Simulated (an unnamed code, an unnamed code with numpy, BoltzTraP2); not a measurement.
# Band extrema and thermoelectric coefficients of LiCuH2 (invented, CuAu-ordered zincblende type), part 2 of 3

Wanted: the gap, valleys, effective masses and constant-relaxation-time transport of LiCuH2 (invented, CuAu-ordered zincblende type).

unnamed code; DFT LDA, scalar-relativistic, plane waves, PAW.

So far, gap on the ground-state mesh (eV): step 2 (a first look on a coarse mesh) 0.533; step 3 (rough relaxation) 0.291; step 4 (relaxing the structure) 0.166; step 5 (tight relaxation) 0.169. The relaxed cell has a = 2.760, c = 4.109 Å (conventional setting).

## 6. Bands over the whole zone

Transport needs the bands over the whole zone. They are solved at fixed density on 18×18×12 points, with empty bands.

File input.yaml:

```yaml
crystal:
  lattice:
    - [2.7604557131, 0.0, 0.0]
    - [0.0, 2.7604557131, 0.0]
    - [0.0, 0.0, 4.1091789633]
  atoms:
    - { symbol: Li, position: [0.0, 0.0, 0.0] }
    - { symbol: Cu, position: [0.5, 0.5, 0.5] }
    - { symbol: H, position: [0.0, 0.5, 0.2756865609] }
    - { symbol: H, position: [0.5, 0.0, 0.7243134391] }
kpoints:
  mp_grid: { grid: [12, 12, 10] }
  band_path:
    path:
      - [[0.0, 0.0, 0.0], [0.0, 0.5, 0.0], [0.5, 0.5, 0.0], [0.0, 0.0, 0.0], [0.0, 0.0, 0.5], [0.0, 0.5, 0.5], [0.5, 0.5, 0.5], [0.0, 0.0, 0.5]]
      - [[0.0, 0.5, 0.0], [0.0, 0.5, 0.5]]
      - [[0.5, 0.5, 0.0], [0.5, 0.5, 0.5]]
    npoints: 8
hamiltonian:
  xc: lda
scf:
  occupations: { method: gaussian, width: 0.01 }
  n_extra_bands: 10
output:
  eigenvalues: true
  boltztrap: { nscf_kmesh: [18, 18, 12] }
checkpoint:
  read: start.run
  write: ck
  compress: false
  write_wavefunctions: false
  write_every: 100000
```

The run is started by

```bash
> dft run input.yaml --threads 2 --pin off --max-ram 5120MiB --backend cpu --events-out ev --progress --plain --runs-dir out
```

Numbers of over 12 decimals in the logs are rounded to 6 here.

What it wrote:

```text
[...]
Crystal: 4 atoms, lattice volume = 31.312 Å³
Basis set: ecut = 420 eV, 633 PW (Γ)
Bands: 22, of which v1, the nominal top of the filled ones, is band 12 counted from 1 (11 counted from 0)
Symmetry: 8 space group operations
[...]
k-points: 168 of 1440 (time reversal used)
[...]
SCF iter   6: F=-6789.376519 eV  HF=-6789.376519 eV  |F-HF|=9.09e-13  |Δ(HF+E_count)|=    0.00e0  Δρ=3.34e-8  dr2=1.77e-13  ethr=1.00e-12  ⟨swp⟩=1.0  Hψ=8064  notcnv=0
SCF 1 converged in 6 iterations: F = -6789.376519 eV  dr2 = 1.77e-13
[...]
NSCF: frozen V_eff on 75 k-points
[...]
SCF converged after 6 iterations
Free energy (F): -6789.376519 eV
[...]
Internal energy: -6789.376519 eV  (E = F + TS)
E sigma→0 (E₀):  -6789.376519 eV
Fermi energy:    7.189043 eV
[...]
--- Band table (eV; the first three rows and the last of 168) ---
  k-point 0: bands = [... 8 lower, 4.7109, 4.7109, 5.0194, 5.1130, 11.9924, 17.1261, 17.1427, 17.1427, ... 6 higher]
  k-point 1: bands = [... 8 lower, 4.7076, 4.7076, 4.9229, 5.1130, 12.2790, 17.1923, 17.2472, 17.2472, ... 6 higher]
  k-point 2: bands = [... 8 lower, 4.6990, 4.6990, 4.7066, 5.1132, 13.0382, 17.3536, 17.5585, 17.5585, ... 6 higher]
  k-point 167: bands = [... 8 lower, 4.8075, 5.3233, 6.5858, 6.5858, 11.6155, 11.6155, 11.9774, 12.5599, ... 6 higher]
```

The job ended after 13 s (2 threads of Arm Neoverse V2, shared host; peak memory 0.39 GiB).

Electronic bands along the path, in eV, zero at the Fermi level of the run; v1 is the highest filled band, c1 the lowest empty one:

```tsv
point	v4	v3	v2	v1	c1	c2	c3
Γ	-2.48	-2.48	-2.17	-2.08	4.80	9.94	9.95
halfway	-2.97	-2.44	-2.30	-0.81	3.47	5.78	8.81
X	-2.55	-2.51	-2.41	-1.34	2.91	4.89	7.06
halfway	-2.85	-2.71	-1.82	-1.26	4.40	5.78	7.69
M	-2.63	-1.86	-1.49	-1.49	3.42	6.99	8.72
halfway	-2.89	-2.88	-2.51	-0.09	4.13	5.24	7.45
Γ	-2.48	-2.48	-2.17	-2.08	4.80	9.94	9.95
halfway	-2.60	-2.50	-2.50	-2.08	6.34	10.19	10.60
Z	-2.88	-2.51	-2.51	-2.08	8.62	8.93	12.33
halfway	-2.78	-2.47	-2.30	-2.24	4.31	5.49	11.32
R	-2.50	-2.42	-2.39	-1.90	0.08	3.34	13.28
halfway	-2.78	-2.47	-1.36	-1.00	1.00	3.58	9.02
A	-2.38	-1.87	-0.60	-0.60	4.43	4.43	4.79
halfway	-2.96	-2.59	-2.49	-1.33	4.17	4.80	7.59
Z	-2.88	-2.51	-2.51	-2.08	8.62	8.93	12.33
jump to X	-2.55	-2.51	-2.41	-1.34	2.91	4.89	7.06
halfway	-2.51	-2.47	-2.42	-1.49	1.14	3.97	9.97
R	-2.50	-2.42	-2.39	-1.90	0.08	3.34	13.28
jump to M	-2.63	-1.86	-1.49	-1.49	3.42	6.99	8.72
halfway	-2.51	-1.86	-1.09	-1.09	3.78	5.83	5.83
A	-2.38	-1.87	-0.60	-0.60	4.43	4.43	4.79
```

The electronic bands as a text plot (rows in eV, shown from -8.1 to 4.6 only):

```
    4.3 |  +      +     +++                   ++  +++    +      +
    3.8 |        +  + +                +    ++  ++        +   ++
    3.3 |   +   +    +                  ++++  + + +        +++
    2.7 |     ++                      +          +
    2.2 |    +                                           +
    1.7 |                              +     +
    1.1 |                                   +             +
    0.6 |                               +  +
    0.1 |               ***              ++                ++
   -0.4 |              *   *                  ****              *
   -1.0 |  ****       *     *               **  * *            *
   -1.5 | *    *******                    ***      **    *** **
   -2.0 |***     ** ****    ***************   ****   ****   *****
   -2.5 |********************************************************
   -3.1 |***********   *****************  ***     **********
   -3.6 |          *****                     *****           ****
   -4.1 |
   -4.7 |           ***                                      **
   -5.2 |****     **  **********            *******            **
   -5.7 |    ******    *        **    ******      ****   ****
   -6.2 |       **      **        ****  **            *******
   -6.8 |     **                       *           **
   -7.3 |    *            *           *              *
   -7.8 |                            *                *
         Γ     X     M        Γ   Z      R     A       Z|X R|M  A
```

The path shows an indirect gap of 0.17 eV (valence top between M and Γ, conduction bottom at R). The least direct gap is 1.78 eV.

## 7. Search between mesh points

An extremum need not lie on a mesh point. Small steps around each candidate give slope and curvature, and a Newton step moves towards the true extremum.

input.yaml, the sections that differ from step 6:

```yaml
kpoints:
  mp_grid: { grid: [12, 12, 10] }
output:
  eigenvalues: true
  eigenstates:
    kpoints:
      - [0.277777778, 0.277777778, 0.0]
      - [0.305555556, 0.277777778, 0.0]
      - [0.277777778, 0.305555556, 0.0]
      - [0.277777778, 0.277777778, 0.041349644]
      - [0.297419633, 0.297419633, 0.0]
      - [0.297419633, 0.258135923, 0.0]
      - [0.297419633, 0.277777778, 0.029238613]
      - [0.297419633, 0.277777778, -0.029238613]
      [... 30 more points cut here ...]
# crystal, hamiltonian, scf, checkpoint: as in step 6
```

What it wrote:

```text
[...]
Crystal: 4 atoms, lattice volume = 31.312 Å³
Basis set: ecut = 420 eV, 633 PW (Γ)
Bands: 22, of which v1, the nominal top of the filled ones, is band 12 counted from 1 (11 counted from 0)
Symmetry: 8 space group operations
[...]
k-points: 168 of 1440 (time reversal used)
[...]
SCF iter   6: F=-6789.376519 eV  HF=-6789.376519 eV  |F-HF|=9.09e-13  |Δ(HF+E_count)|=    0.00e0  Δρ=3.34e-8  dr2=1.77e-13  ethr=1.00e-12  ⟨swp⟩=1.0  Hψ=8064  notcnv=0
SCF 1 converged in 6 iterations: F = -6789.376519 eV  dr2 = 1.77e-13
[...]
SCF converged after 6 iterations
Free energy (F): -6789.376519 eV
[...]
Internal energy: -6789.376519 eV  (E = F + TS)
E sigma→0 (E₀):  -6789.376519 eV
Fermi energy:    7.189043 eV
[...]
--- Band table (eV; the first three rows and the last of 168) ---
  k-point 0: bands = [... 8 lower, 4.7109, 4.7109, 5.0194, 5.1130, 11.9924, 17.1261, 17.1427, 17.1427, ... 6 higher]
  k-point 1: bands = [... 8 lower, 4.7076, 4.7076, 4.9229, 5.1130, 12.2790, 17.1923, 17.2472, 17.2472, ... 6 higher]
  k-point 2: bands = [... 8 lower, 4.6990, 4.6990, 4.7066, 5.1132, 13.0382, 17.3536, 17.5585, 17.5585, ... 6 higher]
  k-point 167: bands = [... 8 lower, 4.8075, 5.3233, 6.5858, 6.5858, 11.6155, 11.6155, 11.9774, 12.5599, ... 6 higher]
```

Elapsed: 5.5 s, on 2 threads; peak memory 0.39 GiB; 11 s of CPU time.

## 8. Locating the extrema

input.yaml, the sections that differ from step 7:

```yaml
output:
  eigenvalues: true
  eigenstates:
    kpoints:
      - [0.275437787, 0.275437787, 0.0]
      - [0.284697047, 0.275437787, 0.0]
      - [0.275437787, 0.284697047, 0.0]
      - [0.275437787, 0.275437787, 0.013783215]
      - [0.281985072, 0.281985072, 0.0]
      - [0.281985072, 0.268890502, 0.0]
      - [0.281985072, 0.275437787, 0.009746204]
      - [0.281985072, 0.275437787, -0.009746204]
      [... 30 more points cut here ...]
# crystal, kpoints, hamiltonian, scf, checkpoint: as in step 7
```

What it wrote:

```text
[...]
Crystal: 4 atoms, lattice volume = 31.312 Å³
Basis set: ecut = 420 eV, 633 PW (Γ)
Bands: 22, of which v1, the nominal top of the filled ones, is band 12 counted from 1 (11 counted from 0)
Symmetry: 8 space group operations
[...]
k-points: 168 of 1440 (time reversal used)
[...]
--- Band table (eV; the first three rows and the last of 168) ---
  k-point 0: bands = [... 8 lower, 4.7109, 4.7109, 5.0194, 5.1130, 11.9924, 17.1261, 17.1427, 17.1427, ... 6 higher]
  k-point 1: bands = [... 8 lower, 4.7076, 4.7076, 4.9229, 5.1130, 12.2790, 17.1923, 17.2472, 17.2472, ... 6 higher]
  k-point 2: bands = [... 8 lower, 4.6990, 4.6990, 4.7066, 5.1132, 13.0382, 17.3536, 17.5585, 17.5585, ... 6 higher]
  k-point 167: bands = [... 8 lower, 4.8075, 5.3233, 6.5858, 6.5858, 11.6155, 11.6155, 11.9774, 12.5599, ... 6 higher]
[key lines of the parts left out:]
SCF converged after 6 iterations
Free energy (F): -6789.376519 eV
Fermi energy:    7.189043 eV
```

Wall time 5.6 s (2 threads); peak memory 0.39 GiB; 11 s of CPU time.

## 9. Curvature at the band edges

The curvature is taken from levels at small steps around each extremum, in 13 directions and at two step lengths.

input.yaml, the sections that differ from step 8:

```yaml
output:
  eigenvalues: true
  eigenstates:
    kpoints:
      - [0.0, -0.5, -0.5]
      - [0.003514721, -0.5, -0.5]
      - [0.0, -0.496485279, -0.5]
      - [0.0, -0.5, -0.494768031]
      - [0.002485283, -0.497514717, -0.5]
      - [0.002485283, -0.502485283, -0.5]
      - [0.002485283, -0.5, -0.496300439]
      - [0.002485283, -0.5, -0.503699561]
      [... 151 more points cut here ...]
# crystal, kpoints, hamiltonian, scf, checkpoint: as in step 8
```

What it wrote:

```text
[...]
Crystal: 4 atoms, lattice volume = 31.312 Å³
Basis set: ecut = 420 eV, 633 PW (Γ)
Bands: 22, of which v1, the nominal top of the filled ones, is band 12 counted from 1 (11 counted from 0)
Symmetry: 8 space group operations
[...]
k-points: 168 of 1440 (time reversal used)
[...]
SCF iter   6: F=-6789.376519 eV  HF=-6789.376519 eV  |F-HF|=9.09e-13  |Δ(HF+E_count)|=    0.00e0  Δρ=3.34e-8  dr2=1.77e-13  ethr=1.00e-12  ⟨swp⟩=1.0  Hψ=8064  notcnv=0
SCF 1 converged in 6 iterations: F = -6789.376519 eV  dr2 = 1.77e-13
[...]
SCF converged after 6 iterations
Free energy (F): -6789.376519 eV
[...]
Internal energy: -6789.376519 eV  (E = F + TS)
E sigma→0 (E₀):  -6789.376519 eV
Fermi energy:    7.189043 eV
[...]
--- Band table (eV; the first three rows and the last of 168) ---
  k-point 0: bands = [... 8 lower, 4.7109, 4.7109, 5.0194, 5.1130, 11.9924, 17.1261, 17.1427, 17.1427, ... 6 higher]
  k-point 1: bands = [... 8 lower, 4.7076, 4.7076, 4.9229, 5.1130, 12.2790, 17.1923, 17.2472, 17.2472, ... 6 higher]
  k-point 2: bands = [... 8 lower, 4.6990, 4.6990, 4.7066, 5.1132, 13.0382, 17.3536, 17.5585, 17.5585, ... 6 higher]
  k-point 167: bands = [... 8 lower, 4.8075, 5.3233, 6.5858, 6.5858, 11.6155, 11.6155, 11.9774, 12.5599, ... 6 higher]
```

Wall time 8.1 s (2 threads); peak memory 0.39 GiB.

This step gave:

```
gap                             : 0.1184 eV
least direct gap at the extrema : 1.986 eV
```

Principal masses from central differences at 0.008 and 0.03 1/Å; none where several bands meet, where no mass tensor could be fitted or where the gap at the point is too small for a parabola. Band extrema:

```tsv
band	point	k1	k2	k3	valleys in the zone	degeneracy	E - E_VBM (eV)	direct gap there (eV)	m1 (m_e)	m2 (m_e)	m3 (m_e)	DOS mass of one valley (m_e)	conductivity mass (m_e)	non-parabolicity (1/eV)
conduction	R	0	-0.5	-0.5	2	1	0.1184	1.986	0.171	0.541	1.78	0.549	0.364	-
valence	Γ-M 0.55	0.2755	0.2755	0	4	1	0	4.165	0.502	0.849	1.67	0.892	0.796	-
valence	(0.39,0.39,-0.5)	0.392	0.392	-0.5	4	1	-0.2623	3.072	0.529	0.584	27.9	2.05	0.825	-
```

Cartesian directions of the cell. Directional masses, by row:

```tsv
band	point	branch from the edge	offset from the edge (eV)	m along 100 (m_e)	m along 010 (m_e)	m along 001 (m_e)	m along 110 (m_e)	m along 101 (m_e)	m along 011 (m_e)	m along 111 (m_e)
conduction	R	1	0	1.85	0.173	0.547	0.312	0.841	0.26	0.361
valence	Γ-M 0.55	1	0	0.635	0.635	1.65	0.494	0.915	0.915	0.661
valence	(0.39,0.39,-0.5)	1	0	0.555	0.555	29.4	0.529	1.09	1.09	0.787
```

The refined gap is 0.118 eV, 51 meV under the value on the ground-state mesh, which misses an extremum.

## 10. Transport from the interpolated bands

The bands are interpolated by star functions and summed on a fine mesh. With rigid bands and one relaxation time τ, the Seebeck coefficient is free of τ and the conductivities scale with it.

This step: DFT LDA, scalar-relativistic, plane waves, PAW (unnamed code with numpy post-processing).

This step gave:

- hole density-of-states mass at 300 K: 2.36 m_e, all valleys
- electron density-of-states mass at 300 K: 0.88 m_e, all valleys; rough where light
- gap used: 0.1184 eV

Rigid bands, constant relaxation time; rows that the mesh does not resolve are left out; y agrees with x. Transport, by row, the first 40 of 48 rows:

```tsv
T (K)	doping (cm^-3, + holes)	mu - E_VBM (eV)	S x (uV/K)	S z (uV/K)	sigma/tau x (1/(Ω m s))	sigma/tau z (1/(Ω m s))	kappa_e/tau x (W/(m K s))	kappa_e/tau z (W/(m K s))	S² sigma/tau x (W/(m K² s))	S² sigma/tau z (W/(m K² s))	R_H, B along z (cm³/C)	Lorenz number (1e-8 V²/K²)	conductivity mass (m_e)	minority/majority carriers	mean S with tau ~ 1/DOS (uV/K)
300	-1.00e21	0.5402	-26.4	-25.4	7.54e19	5.31e19	5.73e14	3.83e14	5.27e10	3.44e10	-0.003	2.5	0.415	7.60e-11	-15.8
300	-3.00e20	0.3034	-54.1	-57.1	2.46e19	1.60e19	1.75e14	1.10e14	7.20e10	5.20e10	-0.00828	2.35	0.389	2.40e-6	-37.1
300	-1.00e20	0.2012	-106.9	-110.3	8.53e18	5.27e18	5.44e13	3.37e13	9.75e10	6.41e10	-0.0225	2.13	0.379	3.80e-4	-80.2
300	-3.00e19	0.1416	-184.4	-189.2	2.64e18	1.60e18	1.91e13	1.10e13	8.97e10	5.72e10	-0.0698	2.38	0.373	0.012	-151.7
300	-1.00e19	0.108	-219.2	-237.8	1.05e18	6.20e17	1.81e13	8.61e12	5.04e10	3.51e10	-0.153	5.5	-	0.12	-216.2
300	-3.00e18	0.0887	-157	-206.7	6.40e17	3.60e17	2.50e13	1.14e13	1.58e10	1.54e10	-0.157	12.5	-	0.49	-243.1
300	-1.00e18	0.0823	-105.4	-169.6	5.70e17	3.11e17	2.75e13	1.27e13	6.34e9	8.95e9	-0.112	15.5	-	0.79	-242.8
300	-1.00e17	0.0794	-76.5	-147	5.49e17	2.94e17	2.85e13	1.33e13	3.21e9	6.36e9	-0.0809	16.8	-	0.98	-240
300	1.00e17	0.0787	-69.7	-141.5	5.45e17	2.91e17	2.86e13	1.34e13	2.64e9	5.83e9	-0.0732	17.1	-	0.98	-239.1
300	1.00e18	0.0759	-37.6	-114.7	5.30e17	2.78e17	2.94e13	1.39e13	7.50e8	3.66e9	-0.0355	18.1	-	0.79	-233.7
300	3.00e18	0.0697	36.9	-47.1	5.19e17	2.60e17	3.01e13	1.48e13	7.07e8	5.78e8	0.0567	19.2	-	0.5	-213.5
300	1.00e19	0.0522	221.2	159.5	6.35e17	2.82e17	2.59e13	1.39e13	3.11e10	7.17e9	0.24	14.1	-	0.13	-82.8
300	3.00e19	0.0252	287.2	276	1.37e18	5.60e17	1.80e13	9.31e12	1.13e11	4.27e10	0.167	4.57	0.783	0.018	144.2
300	1.00e20	-0.012	218.5	220.4	4.34e18	1.76e18	2.88e13	1.24e13	2.07e11	8.53e10	0.0554	2.24	0.811	0.0013	162
300	3.00e20	-0.0582	141.7	144.8	1.30e19	5.30e18	8.33e13	3.48e13	2.60e11	1.11e11	0.0184	2.15	0.812	7.40e-5	100
300	1.00e21	-0.1418	78.4	81.9	4.29e19	1.81e19	3.01e14	1.27e14	2.63e11	1.21e11	0.00534	2.34	0.814	8.80e-7	43.4
600	-1.00e21	0.5359	-46.8	-50	7.65e19	5.30e19	1.06e15	7.39e14	1.67e11	1.32e11	-0.00292	2.32	0.41	8.70e-6	-30.7
600	-3.00e20	0.2939	-99.8	-104.7	2.47e19	1.60e19	3.26e14	2.11e14	2.46e11	1.75e11	-0.00833	2.2	0.389	0.0031	-74.2
600	-1.00e20	0.1839	-144.9	-157.8	9.37e18	5.84e18	2.04e14	1.10e14	1.97e11	1.45e11	-0.0195	3.52	-	0.072	-131.4
600	-3.00e19	0.1292	-107.5	-146.3	5.34e18	3.14e18	2.71e14	1.32e14	6.17e10	6.72e10	-0.0224	8.13	-	0.42	-166
600	-1.00e19	0.1123	-63.5	-115.8	4.71e18	2.66e18	3.04e14	1.48e14	1.90e10	3.57e10	-0.0164	10.4	-	0.75	-170.7
600	-3.00e18	0.1064	-43.9	-100.7	4.56e18	2.54e18	3.13e14	1.54e14	8.77e9	2.57e10	-0.013	11.2	-	0.92	-170.7
600	-1.00e18	0.1048	-37.9	-95.9	4.52e18	2.51e18	3.16e14	1.55e14	6.51e9	2.31e10	-0.0119	11.3	-	0.97	-170.5
600	-1.00e17	0.104	-35.2	-93.7	4.51e18	2.50e18	3.17e14	1.56e14	5.59e9	2.19e10	-0.0114	11.4	-	1	-170.4
600	1.00e17	0.1039	-34.6	-93.2	4.50e18	2.49e18	3.17e14	1.56e14	5.40e9	2.17e10	-0.0113	11.5	-	1	-170.4
600	1.00e18	0.1031	-31.9	-91	4.49e18	2.48e18	3.18e14	1.57e14	4.56e9	2.05e10	-0.0108	11.5	-	0.97	-170.3
600	3.00e18	0.1015	-25.7	-86	4.46e18	2.45e18	3.20e14	1.58e14	2.95e9	1.81e10	-0.00962	11.7	-	0.92	-169.9
600	1.00e19	0.0959	-3.5	-67.1	4.39e18	2.37e18	3.27e14	1.63e14	54300000	1.07e10	-0.00532	12.2	-	0.76	-167.8
600	3.00e19	0.0808	60.4	-7.3	4.37e18	2.24e18	3.34e14	1.73e14	1.60e10	1.18e8	0.00743	12.8	-	0.45	-155.1
600	1.00e20	0.0398	194.8	153.4	5.78e18	2.61e18	2.87e14	1.58e14	2.20e11	6.14e10	0.0274	8.61	-	0.11	-60.4
600	3.00e20	-0.0231	213.6	209.1	1.33e19	5.61e18	2.56e14	1.25e14	6.05e11	2.45e11	0.0166	3.3	0.799	0.012	88.2
600	1.00e21	-0.1208	147.9	148.9	4.23e19	1.80e19	5.93e14	2.48e14	9.24e11	3.98e11	0.00526	2.33	0.825	5.70e-4	81.6
900	-1.00e21	0.5286	-68.3	-73.1	7.60e19	5.28e19	1.53e15	1.07e15	3.55e11	2.82e11	-0.00295	2.23	0.413	6.10e-4	-46.4
900	-3.00e20	0.2822	-118.9	-130.1	2.60e19	1.70e19	7.09e14	4.16e14	3.67e11	2.87e11	-0.00772	2.96	-	0.046	-101
900	-1.00e20	0.184	-96.9	-131	1.44e19	8.85e18	8.86e14	4.44e14	1.35e11	1.52e11	-0.00992	6.54	-	0.33	-138
900	-3.00e19	0.1481	-48.1	-99.2	1.22e19	7.12e18	1.03e15	5.14e14	2.83e10	7.01e10	-0.00731	9.07	-	0.72	-147.5
900	-1.00e19	0.1382	-29.1	-84.9	1.18e19	6.78e18	1.07e15	5.35e14	1.00e10	4.88e10	-0.00593	9.74	-	0.9	-148.7
900	-3.00e18	0.1348	-22	-79.3	1.17e19	6.68e18	1.08e15	5.42e14	5.69e9	4.20e10	-0.00538	9.95	-	0.97	-148.9
900	-1.00e18	0.1339	-20	-77.7	1.17e19	6.65e18	1.08e15	5.44e14	4.67e9	4.01e10	-0.00522	10	-	0.99	-148.9
900	-1.00e17	0.1334	-19.1	-76.9	1.17e19	6.64e18	1.08e15	5.45e14	4.24e9	3.93e10	-0.00515	10	-	1	-148.9
```

Mean of the diagonal. Table of Seebeck coefficient by p-type doping:

```tsv
p-type doping (cm^-3)	300 K (μV/K)	600 K (μV/K)	900 K (μV/K)
1.0e17	-93.6	-54.2	-38.2
1.0e18	-63.3	-51.6	-37.3
3.0e18	8.9	-45.8	-35.4
1.0e19	201	-24.7	-28.5
3.0e19	284	37.9	-8.1
1.0e20	219	181	63.7
3.0e20	143	212	180
1.0e21	79.6	148	189
```

Table of density of states by energy, zero at the valence-band maximum; read off at these points:

```tsv
energy (eV)	density of states (states/eV/cell)
-1.50	1.13
-1.40	1.15
-1.30	1.46
-1.20	1.74
-1.10	1.49
-1.00	1.48
-0.90	1.37
-0.80	1.33
-0.70	1.28
-0.60	1.26
-0.50	1.08
-0.40	0.892
-0.30	0.890
-0.20	0.381
-0.10	0.272
0.00	0.022
0.10	0
0.20	0.058
0.30	0.072
0.40	0.098
0.50	0.098
0.60	0.12
0.70	0.129
0.80	0.154
0.90	0.173
1.00	0.163
1.10	0.173
1.20	0.233
1.30	0.194
1.40	0.236
1.50	0.254
1.56	0.317
1.60	0.315
```

The hot, lightly doped rows show conduction by both carriers. Its onset is set by the gap, which a semilocal level does not get right.

Settings: bands on 18×18×12 points, 2390 star functions (5 a point), sums on 99×99×70; no shift of the gap.

The thermal density-of-states mass of electrons, 0.88 mₑ, agrees with 0.87 mₑ from the curvature and the valley count.

(Continued in part 3 of 3.)

[Launcher and loader lines and one remark on files are left out of these logs.]

[Logs are printed without paths, hosts, clocks, repeated set-up lines and the standing remarks that a program may print on its own settings, such as how far it seeks lower states.]

[Hosts, paths, dates, database ids (printed as entryN), source tags and the programs' standing remarks are cut or masked in the printed files.]
